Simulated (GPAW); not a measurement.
## Geometry or basis: what sets the conductance of a Pd chain with a Sn atom on top of one atom

Aim: the conductance of a Pd chain with a Sn atom on top of one atom after relaxation, and whether geometry, basis or functional moves it most.

Program: GPAW 26.7.0. Level of theory: GPAW LCAO, PAW setups; relaxation of the junction within the symmetry of its start, lead ends held, in the first sound run; inputs show where later runs differ. Results are calculated unless marked as measured.

## Step 1: Starting point

The cell holds 18 atoms: 17 Pd and 1 Sn. Its edges and angles: a = 9.000 Å, b = 9.000 Å, c = 42.500 Å, α = 90.0°, β = 90.0°, γ = 90.0°. Regions: left lead, 8 atoms (8 Pd); channel, 2 atoms (1 Pd and 1 Sn); right lead, 8 atoms (8 Pd). Vacuum lies along a and b. The structure is stacked along c, and the current runs across the ab planes.

## Step 2: Relaxation

Transmission follows bond lengths closely, so the atoms between the held lead ends are relaxed first, within whatever symmetry the start has.

Contents of run.py:

```python
import json
from ase import Atoms
from ase.constraints import FixAtoms
from ase.optimize import BFGS
from gpaw import GPAW, FermiDirac

device = Atoms(
    ['Pd', 'Pd', 'Pd', 'Pd', 'Pd', 'Pd', 'Pd', 'Pd', 'Pd', 'Sn', 'Pd', 'Pd', 'Pd', 'Pd', 'Pd', 'Pd', 'Pd', 'Pd'],
    positions=[
        [4.50000, 4.50000, 1.25000],
        [4.50000, 4.50000, 3.75000],
        [4.50000, 4.50000, 6.25000],
        [4.50000, 4.50000, 8.75000],
        [4.50000, 4.50000, 11.25000],
        [4.50000, 4.50000, 13.75000],
        [4.50000, 4.50000, 16.25000],
        [4.50000, 4.50000, 18.75000],
        [4.50000, 4.50000, 21.25000],
        [7.00340, 4.50000, 21.25000],
        [4.50000, 4.50000, 23.75000],
        [4.50000, 4.50000, 26.25000],
        [4.50000, 4.50000, 28.75000],
        [4.50000, 4.50000, 31.25000],
        [4.50000, 4.50000, 33.75000],
        [4.50000, 4.50000, 36.25000],
        [4.50000, 4.50000, 38.75000],
        [4.50000, 4.50000, 41.25000]],
    cell=[[9.0, 0.0, 0.0], [0.0, 9.0, 0.0], [0.0, 0.0, 42.5]],
    pbc=True)

device.set_constraint(FixAtoms([0, 1, 2, 3, 4, 5, 6, 11, 12, 13, 14, 15, 16, 17]))
device.calc = GPAW(mode='lcao', basis='dzp', xc='PBE', h=0.18,
                   kpts={'size': (1, 1, 2), 'gamma': True},
                   symmetry={'tolerance': 1e-3, 'extra_ids': [1, 1, 1, 1, 1, 1, 1, 0, 0, 0, 0, 1, 1, 1, 1, 1, 1, 1]},
                   occupations=FermiDirac(0.1), maxiter=250,
                   mixer=dict(beta=0.1, nmaxold=8, weight=100.0),
                   convergence=dict(density=0.0001), txt='relax.txt')
path = []
opt = BFGS(device, maxstep=0.15)
opt.attach(lambda: path.append((device.get_potential_energy(), device.positions.tolist(), device.get_forces().tolist())))
relaxed = bool(opt.run(fmax=0.05, steps=50))
json.dump(dict(relaxed=relaxed, path=path, positions=device.positions.tolist(), moments=device.get_magnetic_moments().tolist(),
               forces=device.get_forces(apply_constraint=False).tolist()), open('result.json', 'w'))
```

Launch:

```bash
> OMP_NUM_THREADS=1 OPENBLAS_NUM_THREADS=1 python run.py
```

What it wrote:

```text
Step          Energy          fmax
BFGS:    0      -17.372581        0.836791
BFGS:    1      -17.388202        0.823614
BFGS:    2      -17.595196        1.406896
BFGS:    3      -17.816861        2.310958
BFGS:    4      -18.032753        2.870538
BFGS:    5      -18.231751        2.960711
BFGS:    6      -18.411813        2.460978
BFGS:    7      -18.564549        1.412959
BFGS:    8      -18.652187        0.731161
BFGS:    9      -18.717391        0.652889
BFGS:   10      -18.774020        0.525322
BFGS:   11      -18.791532        0.515492
BFGS:   12      -18.810973        0.335831
BFGS:   13      -18.815383        0.213965
BFGS:   14      -18.816783        0.085390
BFGS:   15      -18.817422        0.074822
BFGS:   16      -18.817224        0.081819
BFGS:   17      -18.817678        0.049755
```

Elapsed: 64 min, on 1 thread of Arm Neoverse V1, shared host; peak memory 2.4 GiB.

Relaxation path:

| step | energy less that of the first step (eV) | largest force (eV/Å) |
| --- | --- | --- |
| 1 | 0.0000 | 0.8368 |
| 2 | -0.0159 | 0.8236 |
| 3 | -0.2253 | 1.4069 |
| 4 | -0.4476 | 2.3110 |
| 5 | -0.6639 | 2.8705 |
| 6 | -0.8651 | 2.9607 |
| 7 | -1.0507 | 2.4610 |
| 8 | -1.2094 | 1.4130 |
| 9 | -1.2969 | 0.7312 |
| 10 | -1.3577 | 0.6529 |
| 11 | -1.4045 | 0.5253 |
| 12 | -1.4202 | 0.5155 |
| 13 | -1.4386 | 0.3358 |
| 14 | -1.4443 | 0.2140 |
| 15 | -1.4465 | 0.0854 |
| 16 | -1.4462 | 0.0748 |
| 17 | -1.4452 | 0.0818 |
| 18 | -1.4463 | 0.0498 |

The atoms that moved most (Å):

| atom | dx | dy | dz | length |
| --- | --- | --- | --- | --- |
| Pd9 | -0.774 | 0.000 | 0.000 | 0.774 |
| Sn10 | -0.703 | 0.000 | 0.000 | 0.703 |
| Pd8 | 0.547 | 0.000 | 0.177 | 0.575 |
| Pd11 | 0.547 | 0.000 | -0.177 | 0.575 |

The relaxation lowered the energy of the cell by 1.45 eV (energies extrapolated to zero smearing; the optimiser's log prints free energies). The largest force left on a free atom is 0.050 eV/Å.

## Step 3: GPAW, dzp

The script solves lead and junction separately, takes H and S in the orbital basis, and joins semi-infinite leads through their self-energies; the dzp basis is the working standard.

This step: GPAW LCAO, PAW setups; Landauer transmission from Green's functions with principal layers (ASE), zero bias (GPAW 26.7.0).

Contents of run.py:

```python
import json
import numpy as np
from ase import Atoms
from ase.transport.calculators import TransportCalculator
from gpaw import GPAW, FermiDirac
from gpaw.lcao.tools import get_lcao_hamiltonian
from scipy.linalg import eigh

# The junction with lead layers at both ends, along the third cell vector
device = Atoms(
    ['Pd', 'Pd', 'Pd', 'Pd', 'Pd', 'Pd', 'Pd', 'Pd', 'Pd', 'Sn', 'Pd', 'Pd', 'Pd', 'Pd', 'Pd', 'Pd', 'Pd', 'Pd'],
    positions=[
        [4.50000, 4.50000, 1.25000],
        [4.50000, 4.50000, 3.75000],
        [4.50000, 4.50000, 6.25000],
        [4.50000, 4.50000, 8.75000],
        [4.50000, 4.50000, 11.25000],
        [4.50000, 4.50000, 13.75000],
        [4.50000, 4.50000, 16.25000],
        [5.04718, 4.50000, 18.92698],
        [3.72638, 4.50000, 21.25000],
        [6.30064, 4.50000, 21.25000],
        [5.04718, 4.50000, 23.57302],
        [4.50000, 4.50000, 26.25000],
        [4.50000, 4.50000, 28.75000],
        [4.50000, 4.50000, 31.25000],
        [4.50000, 4.50000, 33.75000],
        [4.50000, 4.50000, 36.25000],
        [4.50000, 4.50000, 38.75000],
        [4.50000, 4.50000, 41.25000]],
    cell=[[9.0, 0.0, 0.0], [0.0, 9.0, 0.0], [0.0, 0.0, 42.5]],
    pbc=True)

# One principal layer of the lead: the first 5 atoms of the device
lead = Atoms(
    ['Pd', 'Pd', 'Pd', 'Pd', 'Pd'],
    positions=[
        [4.50000, 4.50000, 1.25000],
        [4.50000, 4.50000, 3.75000],
        [4.50000, 4.50000, 6.25000],
        [4.50000, 4.50000, 8.75000],
        [4.50000, 4.50000, 11.25000]],
    cell=[[9.0, 0.0, 0.0], [0.0, 9.0, 0.0], [0.0, 0.0, 12.5]],
    pbc=True)

settings = dict(mode='lcao', basis='dzp', xc='PBE', h=0.2,
                occupations=FermiDirac(0.1), maxiter=250,
                mixer=dict(beta=0.1, nmaxold=8, weight=100.0),
                convergence=dict(density=0.0001))
energies = np.arange(-2, 2 + 1e-9, 0.025)
eta = 0.0001
n1, n2 = 1, 1
# k and -k transmit alike, so half of the mesh across the current serves
mesh = [(i, j) for i in range(n1) for j in range(n2) if (i, j) <= (-i % n1, -j % n2)]
weights = np.array([1 if (i, j) == (-i % n1, -j % n2) else 2 for i, j in mesh]) / (n1 * n2)

# [... helper functions left out ...]
fermi_lead = ground_state(lead, (1, 1, 9), 'lead.txt')
fermi_device = ground_state(device, (1, 1, 2), 'device.txt')
# [... loop over the mesh left out, but for ...]
        # Shift the lead onto the potential of the device's first layer
        shift = ((H[:, 0, 0] - H0[:, 0, 0]) / S0[0, 0]).real.mean()
# [...]
kT = 8.617333e-5 * 300
bias = [0.1, 0.2, 0.5, 1.0, 1.5, 2.0]
# [... integrals and printing left out ...]
```

What it wrote:

```text
basis functions: device 482, principal layer 135
Fermi level: lead -4.0202 eV, device -3.8449 eV; lead shifted by -0.0005 eV
largest coupling past the next layer 1.07e-04 eV, largest misfit of the first layer 0.031 eV
  E-E_F (eV)   T (one spin)  channels
    -2.000    1.0349e+00    3.0000
    -1.975    9.9571e-01    3.0000
    -1.950    9.8329e-01    3.0000
    -1.925    9.9457e-01    3.0000
    -1.900    1.0335e+00    3.0000
    -1.875    1.0940e+00    3.0000
    -1.850    1.1858e+00    3.0000
    -1.825    1.3045e+00    3.0000
    -1.800    1.4291e+00    3.0000
    -1.775    1.5048e+00    3.0000
    -1.750    1.4649e+00    3.0000
    -1.725    1.3104e+00    3.0000
    -1.700    1.1187e+00    3.0000
    -1.675    9.5592e-01    3.0000
    -1.650    8.4008e-01    3.0000
    -1.625    7.6429e-01    3.0000
[...]
1.825    2.8709e-01    1.0000
     1.850    2.8336e-01    1.0000
     1.875    2.7966e-01    1.0000
     1.900    2.7598e-01    1.0000
     1.925    2.7233e-01    1.0000
     1.950    2.6874e-01    1.0000
     1.975    2.6521e-01    1.0000
     2.000    2.6177e-01    1.0000
conductance at 300 K: 1.7234 G0 a cell; thermopower 12.95 uV/K
current from the zero-bias T(E) at 0.1 V: 13.243 uA
current from the zero-bias T(E) at 0.2 V: 25.786 uA
current from the zero-bias T(E) at 0.5 V: 57.413 uA
current from the zero-bias T(E) at 1.0 V: 96.451 uA
current from the zero-bias T(E) at 1.5 V: 136.21 uA
current from the zero-bias T(E) at 2.0 V: 178.46 uA
```

Run time: 6.7 min. Hardware: 1 thread; peak memory 1.8 GiB.

This step gave:

```yaml
conductance: 1.723 G₀
largest_coupling_past_the_next_principal_layer: 1.07e-4 eV
largest_misfit_of_the_first_principal_layer: 0.03140 eV
shift_that_aligns_the_lead: -5.06e-4 eV
basis_functions_of_the_junction: 482
basis_functions_of_a_principal_layer: 135
transmission_at_the_fermi_level_one_spin: 1.758
open_channels_of_the_lead_at_the_fermi_level_one_spin: 4
```

One spin. The transmission, zone mean by energy, zero at the Fermi level:

| energy (eV) | transmission, zone mean |
| --- | --- |
| -2.000 | 1.03 |
| -1.800 | 1.43 |
| -1.775 | 1.50 |
| -1.600 | 0.717 |
| -1.400 | 0.713 |
| -1.200 | 1.06 |
| -1.000 | 0.807 |
| -0.875 | 2.11 |
| -0.800 | 1.87 |
| -0.600 | 1.38 |
| -0.500 | 1.99 |
| -0.400 | 0.951 |
| -0.325 | 1.81 |
| -0.200 | 1.80 |
| -0.100 | 1.91 |
| 0.000 | 1.76 |
| 0.200 | 0.804 |
| 0.400 | 0.652 |
| 0.600 | 0.543 |
| 0.800 | 0.474 |
| 1.000 | 0.424 |
| 1.200 | 0.384 |
| 1.400 | 0.351 |
| 1.600 | 0.321 |
| 1.800 | 0.291 |
| 2.000 | 0.262 |

Crossings of the lead's bands, unfolded to its shortest repeat. Open channels, zone mean against energy, zero at the Fermi level:

| energy (eV) | open channels, zone mean |
| --- | --- |
| -2.000 | 3 |
| -1.800 | 3 |
| -1.600 | 3 |
| -1.400 | 3 |
| -1.200 | 3 |
| -1.000 | 5 |
| -0.800 | 5 |
| -0.600 | 5 |
| -0.400 | 4 |
| -0.200 | 4 |
| 0.000 | 4 |
| 0.200 | 1 |
| 0.400 | 1 |
| 0.600 | 1 |
| 0.800 | 1 |
| 1.000 | 1 |
| 1.200 | 1 |
| 1.400 | 1 |
| 1.600 | 1 |
| 1.800 | 1 |
| 2.000 | 1 |

Not self-consistent under bias; the bias window is split evenly. Table of current through one cell, from the zero-bias transmission by bias:

| bias (V) | current through one cell, from the zero-bias transmission (μA) |
| --- | --- |
| 0.100 | 13.2 |
| 0.200 | 25.8 |
| 0.500 | 57.4 |
| 1.000 | 96.5 |
| 1.500 | 136 |
| 2.000 | 178 |

Transmission of the three most open eigenchannels against energy, zero at the Fermi level:

| energy (eV) | channel 1 | channel 2 | channel 3 |
| --- | --- | --- | --- |
| -2.000 | 0.555 | 0.457 | 0.0231 |
| -1.800 | 0.921 | 0.498 | 0.0107 |
| -1.600 | 0.569 | 0.142 | 0.00634 |
| -1.400 | 0.709 | 0.00244 | 0.00143 |
| -1.200 | 0.852 | 0.201 | 0.00239 |
| -1.000 | 0.658 | 0.0981 | 0.0295 |
| -0.800 | 0.987 | 0.810 | 0.0624 |
| -0.600 | 0.746 | 0.600 | 0.0164 |
| -0.400 | 0.382 | 0.266 | 0.239 |
| -0.200 | 0.823 | 0.748 | 0.232 |
| 0.000 | 0.994 | 0.682 | 0.0821 |
| 0.200 | 0.804 | 3.6e-6 | 8.0e-11 |
| 0.400 | 0.652 | 3.7e-6 | 0 |
| 0.600 | 0.543 | 3.8e-6 | 0 |
| 0.800 | 0.474 | 3.9e-6 | 0 |
| 1.000 | 0.424 | 4.0e-6 | 0 |
| 1.200 | 0.384 | 4.1e-6 | 0 |
| 1.400 | 0.351 | 4.3e-6 | 0 |
| 1.600 | 0.321 | 4.4e-6 | 0 |
| 1.800 | 0.291 | 4.5e-6 | 0 |
| 2.000 | 0.262 | 4.6e-6 | 0 |

Couplings past the next layer reach 1.1e-4 eV, small enough to drop; the matrix elements of the cell's first layer differ from the bulk lead's by up to 0.031 eV. That layer keeps its own values in the calculation, and only beyond it is the lead taken as perfect. The Fermi levels of lead and junction count from different zeros of potential, one for each periodic cell; with both set to zero, the small remaining shift is what aligns them. By hand: G = 1.723 × 77.48 μS = 134 μS, a resistance of 7.49 kΩ; at 0.1 V a linear junction would pass 13.4 μA, and the integral over the bias window gives 13.2 μA.

## Step 4: Single-zeta polarised basis

The second zeta is dropped, the polarisation orbitals stay.

Edit run.py of step 3 so:

```diff
@@ -45,3 +45,3 @@
 
-settings = dict(mode='lcao', basis='dzp', xc='PBE', h=0.2,
+settings = dict(mode='lcao', basis='szp(dzp)', xc='PBE', h=0.2,
                 occupations=FermiDirac(0.1), maxiter=250,
```

What it wrote:

```text
basis functions: device 269, principal layer 75
Fermi level: lead -4.1832 eV, device -4.0035 eV; lead shifted by 0.0002 eV
largest coupling past the next layer 1.09e-04 eV, largest misfit of the first layer 0.026 eV
  E-E_F (eV)   T (one spin)  [channel counts left out]
    -2.000    9.9030e-01
    -1.975    1.0646e+00
    -1.950    1.1693e+00
    -1.925    1.3003e+00
    -1.900    1.4322e+00
    -1.875    1.5060e+00
    -1.850    1.4619e+00
    -1.825    1.3128e+00
    -1.800    1.1342e+00
    -1.775    9.8356e-01
    -1.750    8.7578e-01
    -1.725    8.0491e-01
    -1.700    7.6102e-01
    -1.675    7.3589e-01
    -1.650    7.2371e-01
    -1.625    7.2058e-01
[...]
1.825    2.6470e-01
     1.850    2.6224e-01
     1.875    2.5978e-01
     1.900    2.5731e-01
     1.925    2.5485e-01
     1.950    2.5239e-01
     1.975    2.4995e-01
     2.000    2.4752e-01
conductance at 300 K: 1.4631 G0 a cell; thermopower 31.65 uV/K
current from the zero-bias T(E) at 0.1 V: 11.064 uA
current from the zero-bias T(E) at 0.2 V: 21.162 uA
current from the zero-bias T(E) at 0.5 V: 44.261 uA
current from the zero-bias T(E) at 1.0 V: 65.643 uA
current from the zero-bias T(E) at 1.5 V: 94.747 uA
current from the zero-bias T(E) at 2.0 V: 135.88 uA
```

Elapsed: 3.8 min, on 1 thread; peak memory 1.7 GiB.

This step gave:

```yaml
conductance: 1.463 G₀
largest_coupling_past_the_next_principal_layer: 1.09e-4 eV
largest_misfit_of_the_first_principal_layer: 0.02563 eV
shift_that_aligns_the_lead: 1.89e-4 eV
basis_functions_of_the_junction: 269
basis_functions_of_a_principal_layer: 75
transmission_at_the_fermi_level_one_spin: 1.635
```

One spin. The transmission, zone mean by energy, zero at the Fermi level:

| energy (eV) | transmission, zone mean |
| --- | --- |
| -2.000 | 0.990 |
| -1.900 | 1.43 |
| -1.875 | 1.51 |
| -1.800 | 1.13 |
| -1.700 | 0.761 |
| -1.600 | 0.724 |
| -1.500 | 0.775 |
| -1.400 | 0.907 |
| -1.300 | 1.29 |
| -1.275 | 1.34 |
| -1.200 | 1.21 |
| -1.100 | 0.740 |
| -1.000 | 2.08 |
| -0.900 | 1.80 |
| -0.800 | 1.60 |
| -0.700 | 1.36 |
| -0.625 | 2.00 |
| -0.600 | 0.185 |
| -0.500 | 1.24 |
| -0.400 | 0.424 |
| -0.300 | 0.139 |
| -0.200 | 1.17 |
| -0.100 | 1.73 |
| -0.050 | 1.79 |
| 0.000 | 1.64 |
| 0.100 | 0.796 |
| 0.200 | 0.718 |
| 0.300 | 0.630 |
| 0.400 | 0.556 |
| 0.500 | 0.499 |
| 0.600 | 0.455 |
| 0.700 | 0.421 |
| 0.800 | 0.395 |
| 0.900 | 0.373 |
| 1.000 | 0.356 |
| 1.100 | 0.341 |
| 1.200 | 0.328 |
| 1.300 | 0.317 |
| 1.400 | 0.306 |
| 1.500 | 0.296 |
| 1.600 | 0.286 |
| 1.700 | 0.277 |
| 1.800 | 0.267 |
| 1.900 | 0.257 |
| 2.000 | 0.248 |

Not self-consistent under bias; the bias window is split evenly. Current through one cell, from the zero-bias transmission against bias:

| bias (V) | current through one cell, from the zero-bias transmission (μA) |
| --- | --- |
| 0.100 | 11.1 |
| 0.200 | 21.2 |
| 0.500 | 44.3 |
| 1.000 | 65.6 |
| 1.500 | 94.7 |
| 2.000 | 136 |

The transmission of the three most open eigenchannels by energy, zero at the Fermi level:

| energy (eV) | channel 1 | channel 2 | channel 3 |
| --- | --- | --- | --- |
| -2.000 | 0.490 | 0.482 | 0.0190 |
| -1.900 | 0.927 | 0.490 | 0.0148 |
| -1.800 | 0.593 | 0.530 | 0.0120 |
| -1.700 | 0.593 | 0.158 | 0.00952 |
| -1.600 | 0.677 | 0.0404 | 0.00690 |
| -1.500 | 0.770 | 0.00368 | 0.00145 |
| -1.400 | 0.856 | 0.0509 | 3.5e-4 |
| -1.300 | 0.921 | 0.363 | 0.00594 |
| -1.200 | 0.996 | 0.105 | 0.105 |
| -1.100 | 0.348 | 0.210 | 0.168 |
| -1.000 | 0.992 | 0.971 | 0.112 |
| -0.900 | 0.982 | 0.748 | 0.0539 |
| -0.800 | 0.898 | 0.655 | 0.0284 |
| -0.700 | 0.715 | 0.602 | 0.0239 |
| -0.600 | 0.144 | 0.0296 | 0.0107 |
| -0.500 | 0.643 | 0.521 | 0.0724 |
| -0.400 | 0.380 | 0.0286 | 0.0150 |
| -0.300 | 0.137 | 6.7e-4 | 5.2e-4 |
| -0.200 | 0.611 | 0.472 | 0.0901 |
| -0.100 | 0.900 | 0.768 | 0.0663 |
| 0.000 | 0.988 | 0.619 | 0.0280 |
| 0.100 | 0.796 | 4.4e-7 | 1.3e-9 |
| 0.200 | 0.718 | 4.5e-7 | 0 |
| 0.300 | 0.630 | 4.6e-7 | 0 |
| 0.400 | 0.556 | 4.6e-7 | 0 |
| 0.500 | 0.499 | 4.7e-7 | 0 |
| 0.600 | 0.455 | 4.7e-7 | 0 |
| 0.700 | 0.421 | 4.8e-7 | 0 |
| 0.800 | 0.395 | 4.9e-7 | 0 |
| 0.900 | 0.373 | 4.9e-7 | 0 |
| 1.000 | 0.356 | 5.0e-7 | 0 |
| 1.100 | 0.341 | 5.1e-7 | 0 |
| 1.200 | 0.328 | 5.1e-7 | 0 |
| 1.300 | 0.317 | 5.2e-7 | 0 |
| 1.400 | 0.306 | 5.2e-7 | 0 |
| 1.500 | 0.296 | 5.3e-7 | 0 |
| 1.600 | 0.286 | 5.4e-7 | 0 |
| 1.700 | 0.277 | 5.4e-7 | 0 |
| 1.800 | 0.267 | 5.5e-7 | 0 |
| 1.900 | 0.257 | 5.6e-7 | 0 |
| 2.000 | 0.248 | 5.6e-7 | 0 |

The conductance, 1.46 G₀, lies 15 % below that of the dzp run.

## Step 5: Minimal basis

One function for each valence shell of the setup, as for a first survey of a large system.

Edit run.py of step 4 so:

```diff
@@ -45,3 +45,3 @@
 
-settings = dict(mode='lcao', basis='szp(dzp)', xc='PBE', h=0.2,
+settings = dict(mode='lcao', basis='sz(dzp)', xc='PBE', h=0.2,
                 occupations=FermiDirac(0.1), maxiter=250,
```

What it wrote:

```text
basis functions: device 213, principal layer 60
Fermi level: lead -4.1979 eV, device -4.0223 eV; lead shifted by -0.0004 eV
largest coupling past the next layer 1.09e-04 eV, largest misfit of the first layer 0.031 eV
  E-E_F (eV)   T (one spin)  [channel counts left out]
    -2.000    1.0020e+00
    -1.975    1.1055e+00
    -1.950    1.2420e+00
[...]
1.975    2.3944e-01
     2.000    2.3825e-01
conductance at 300 K: 1.5439 G0 a cell; thermopower 26.11 uV/K
current from the zero-bias T(E) at 0.1 V: 11.664 uA
current from the zero-bias T(E) at 0.2 V: 22.128 uA
current from the zero-bias T(E) at 0.5 V: 46.628 uA
current from the zero-bias T(E) at 1.0 V: 69.634 uA
current from the zero-bias T(E) at 1.5 V: 98.646 uA
current from the zero-bias T(E) at 2.0 V: 138.73 uA
```

Run time: 2.7 min. Hardware: 1 thread; peak memory 1.6 GiB.

This step gave:

- conductance: 1.544 G₀
- largest misfit of the first principal layer: 0.03085 eV
- shift that aligns the lead: -3.76e-4 eV
- basis functions of the junction: 213
- basis functions of a principal layer: 60
- transmission at the Fermi level (one spin): 1.694

One spin. Table of transmission, zone mean by energy, zero at the Fermi level:

| energy (eV) | transmission, zone mean |
| --- | --- |
| -2.000 | 1.00 |
| -1.900 | 1.50 |
| -1.800 | 0.978 |
| -1.700 | 0.730 |
| -1.600 | 0.731 |
| -1.500 | 0.790 |
| -1.400 | 0.885 |
| -1.300 | 1.13 |
| -1.250 | 1.19 |
| -1.200 | 1.11 |
| -1.100 | 0.628 |
| -1.000 | 1.91 |
| -0.975 | 2.03 |
| -0.900 | 1.82 |
| -0.800 | 1.60 |
| -0.700 | 1.32 |
| -0.600 | 2.01 |
| -0.500 | 0.471 |
| -0.400 | 0.620 |
| -0.300 | 0.495 |
| -0.200 | 1.28 |
| -0.100 | 1.74 |
| -0.050 | 1.80 |
| 0.000 | 1.69 |
| 0.100 | 0.777 |
| 0.200 | 0.711 |
| 0.300 | 0.615 |
| 0.400 | 0.534 |
| 0.500 | 0.473 |
| 0.600 | 0.427 |
| 0.700 | 0.393 |
| 0.800 | 0.365 |
| 0.900 | 0.343 |
| 1.000 | 0.325 |
| 1.100 | 0.310 |
| 1.200 | 0.298 |
| 1.300 | 0.287 |
| 1.400 | 0.277 |
| 1.500 | 0.269 |
| 1.600 | 0.262 |
| 1.700 | 0.255 |
| 1.800 | 0.249 |
| 1.900 | 0.243 |
| 2.000 | 0.238 |

The conductance, 1.54 G₀, lies 10 % below that of the dzp run.

[end of part 1 of 2]

[Logs are printed without paths, hosts, clocks, repeated set-up lines and the standing remarks that a program may print on its own settings, such as how far it seeks lower states.]

[Hosts, paths, dates, database ids (printed as entryN), source tags and the programs' standing remarks are cut or masked in the printed files.]
